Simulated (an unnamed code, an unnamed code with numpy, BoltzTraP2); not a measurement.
# RbAgI2 (invented, CuAu-ordered zincblende type): deformation potentials from strained cells, part 2 of 2

What does a small strain do to the gap and valleys of RbAgI2 (invented, CuAu-ordered zincblende type)? The cell was relaxed beforehand at this level; its volume lies 0.1 % under that of the starting entry.

unnamed code; DFT PBE, scalar-relativistic, plane waves, PAW.

So far. Step 5 (Strained cell: uniform, -0.5 %): The pressure is 0.21 GPa.

## 8. Strained cell: along z, +0.5 % (continued)

From the run's Fermi level; bands 1 to 31 are filled. Levels at the listed points:

| k1 | k2 | k3 | band 29 (eV) | band 30 (eV) | band 31 (eV) | band 32 (eV) | band 33 (eV) | band 34 (eV) |
| --- | --- | --- | --- | --- | --- | --- | --- | --- |
| 0 | 0 | 0 | -1.174 | -1.154 | -1.154 | 1.107 | 2.986 | 3.674 |
| -0.1168 | -0.1168 | 0 | -1.387 | -1.363 | -1.064 | 1.564 | 3.284 | 3.784 |
| -0.1168 | 0.1168 | 0 | -1.387 | -1.363 | -1.064 | 1.564 | 3.284 | 3.784 |

## 9. Strained cell: along z, -0.5 %

The opposite sign, so that central differences cancel the even orders.

The cell differs from the one that the last finished run ended in (c 7.752 → 7.675 Å).

input.yaml reads:

```yaml
crystal:
  lattice:
    - [5.1231730453, 0.0, 0.0]
    - [0.0, 5.1231730453, 0.0]
    - [0.0, 0.0, 7.6745292807]
  atoms:
    - { symbol: Rb, position: [0.0, 0.0, 0.0] }
    - { symbol: Ag, position: [0.5, 0.5, 0.5] }
    - { symbol: I, position: [0.0, 0.5, 0.3190830798] }
    - { symbol: I, position: [0.5, 0.0, 0.6809169202] }
kpoints:
  mp_grid: { grid: [4, 4, 4] }
hamiltonian:
  xc: pbe
scf:
  occupations: { method: gaussian, width: 0.01 }
  n_extra_bands: 7
output:
  forces: true
  stress: true
  eigenvalues: true
  eigenstates:
    kpoints:
      - [0.0, 0.0, 0.0]
      - [-0.11679355, -0.11679355, 0.0]
      - [-0.11679355, 0.11679355, 0.0]
  write_potential: true
  volumetric_format: npy
relax:
  adjacent_minimum: "off"
  f_tol: 0.002
  max_steps: 30
```

On the command line:

```sh
> dft run input.yaml --threads 2 --pin off --max-ram 5120MiB --backend cpu --events-out ev --progress --plain --runs-dir out
```

Numbers of over 12 decimals in the logs are rounded to 6 here.

The program printed:

```text
[...]
Crystal: 4 atoms, lattice volume = 201.433 Å³
Basis set: ecut = 420 eV, 3929 PW (Γ), exchange–correlation on 72×72×108 points (8 copies of the dense FFT grid, shifted against one another)
Bands: 38, of which v1, the nominal top of the filled ones, is band 31 counted from 1 (30 counted from 0)
Symmetry: 8 space group operations
[...]
k-point 17: bands = [... 27 lower, 1.4147, 1.6543, 1.8419, 1.8991, 7.6123, 7.6123, 7.8134, 7.8419, ... 3 higher]
--- Relaxed structure (2 steps of the walk, 2 accepted, 0 SCFs on fresh bases) ---
  F+E_penalty+E_count = -25886.97173477 eV   max|allowed force component| = 8.088e-4 eV/Å
  atoms:
    - { symbol: Rb, position: [0, 0.0, 0.0] }
    - { symbol: Ag, position: [0.5, 0.5, 0.5] }
    - { symbol: I, position: [0, 0.5, 0.319194] }
    - { symbol: I, position: [0.5, 0.0, 0.680806] }
[key lines of the parts left out:]
SCF converged after 5 iterations
Free energy (F): -25886.971735 eV
Fermi energy:    3.699335 eV
P = ⅓ Tr σ = 0.0795 GPa (0.795 kbar)
```

The job ended after 5.2 s (2 threads of AMD EPYC 9R45, shared host; peak memory 0.55 GiB).

From the run's Fermi level; bands 1 to 31 are filled. Levels at the listed points:

| k1 | k2 | k3 | band 29 (eV) | band 30 (eV) | band 31 (eV) | band 32 (eV) | band 33 (eV) | band 34 (eV) |
| --- | --- | --- | --- | --- | --- | --- | --- | --- |
| 0 | 0 | 0 | -1.173 | -1.161 | -1.161 | 1.112 | 2.973 | 3.675 |
| -0.1168 | -0.1168 | 0 | -1.396 | -1.372 | -1.058 | 1.572 | 3.272 | 3.804 |
| -0.1168 | 0.1168 | 0 | -1.396 | -1.372 | -1.058 | 1.572 | 3.272 | 3.804 |

## 10. Deformation potentials

Levels of different cells share no zero. Differences between bands need none; single edges are taken against the potential at the nuclei and a deep semicore band.

This step: DFT PBE, scalar-relativistic, plane waves, PAW (unnamed code with numpy post-processing).

Numbers from this step:

- modulus for uniform scaling (Voigt): 13.2 GPa
- conduction volume potential: -2.319 eV, from the deepest semicore band
- valence volume potential: -1.729 eV, from the deepest semicore band
- longitudinal constants: 18.3, 18.3, 17.3 GPa, along x, y and z of the run's Cartesian frame, ions relaxed
- effective acoustic potentials: 2.31, 1.97 eV, electrons and holes, as the scattering model takes them: the volume part, with a shear part where a uniaxial potential or b and d were obtained; below cubic symmetry the r.m.s. over the strain directions that were run, each counted once
- bulk modulus: 12.9 GPa
- volume deformation potential of the gap: -0.591 eV, dE_gap/dlnV
- pressure coefficient of the gap: 68.8 meV/GPa

Central differences at +-0.005; hydro per unit volume strain; mean over a degenerate set; potential at the nuclei: smooth potential under a Gaussian of 0.2 Å, mean over atoms; neither reference gives absolute potentials. Deformation, by row:

| strain | band | point | kx (Å⁻¹) | ky (Å⁻¹) | kz (Å⁻¹) | dE/d(strain), from the electrostatic potential at the nuclei (eV) | the same from the deepest semicore band (eV) | lowest branch less the mean (eV) | highest branch less the mean (eV) |
| --- | --- | --- | --- | --- | --- | --- | --- | --- | --- |
| hydro | conduction | Γ | 0 | 0 | 0 | -1.39 | -2.319 | - | - |
| hydro | valence | Γ-M 0.23 | -0.143 | -0.143 | 0 | -0.799 | -1.729 | - | - |
| xx | conduction | Γ | 0 | 0 | 0 | -1.754 | -2.262 | - | - |
| xx | valence | Γ-M 0.23 | -0.143 | -0.143 | 0 | -0.721 | -1.229 | - | - |
| zz | conduction | Γ | 0 | 0 | 0 | -0.584 | -2.366 | - | - |
| zz | valence | Γ-M 0.23 | -0.143 | -0.143 | 0 | -0.724 | -2.506 | - | - |

One per cent more volume, by uniform scaling, moves the gap of 2.17 eV by -6 meV.

## 11. What came out

| Item | Value |
| --- | --- |
| modulus for uniform scaling (Voigt) | 13.2 GPa |
| conduction volume potential | -2.319 eV, from the deepest semicore band |
| valence volume potential | -1.729 eV, from the deepest semicore band |
| longitudinal constants | 18.3, 18.3, 17.3 GPa, along x, y and z of the run's Cartesian frame, ions relaxed |
| effective acoustic potentials | 2.31, 1.97 eV, electrons and holes, as the scattering model takes them: the volume part, with a shear part where a uniaxial potential or b and d were obtained; below cubic symmetry the r.m.s. over the strain directions that were run, each counted once |
| bulk modulus | 12.9 GPa |
| volume deformation potential of the gap | -0.591 eV, dE_gap/dlnV |
| pressure coefficient of the gap | 68.8 meV/GPa |

The gap changes by -0.59 eV per unit of uniform volume strain, and by 69 meV per GPa of hydrostatic pressure. Uniform shrinking of the cell opens the gap. Pressure strains the axes unevenly, so the pressure coefficient follows from the strain along each axis and is not the volume potential over the bulk modulus. Differences between bands need no reference. Shifts of a single edge depend on the reference, and neither one used here is absolute. Spin–orbit coupling is left out, which can shift and split bands of the heavier elements. The structure was built on a prototype and is not known to exist; its stability against other structures was not tested. Below cubic symmetry pressure strains the axes unequally, so the pressure coefficient is built from the potentials along the axes and differs from −a/B.

[Launcher and loader lines and one remark on files are left out of these logs.]

[Logs are printed without paths, hosts, clocks, repeated set-up lines and the standing remarks that a program may print on its own settings, such as how far it seeks lower states.]

[Hosts, paths, dates, database ids (printed as entryN), source tags and the programs' standing remarks are cut or masked in the printed files.]
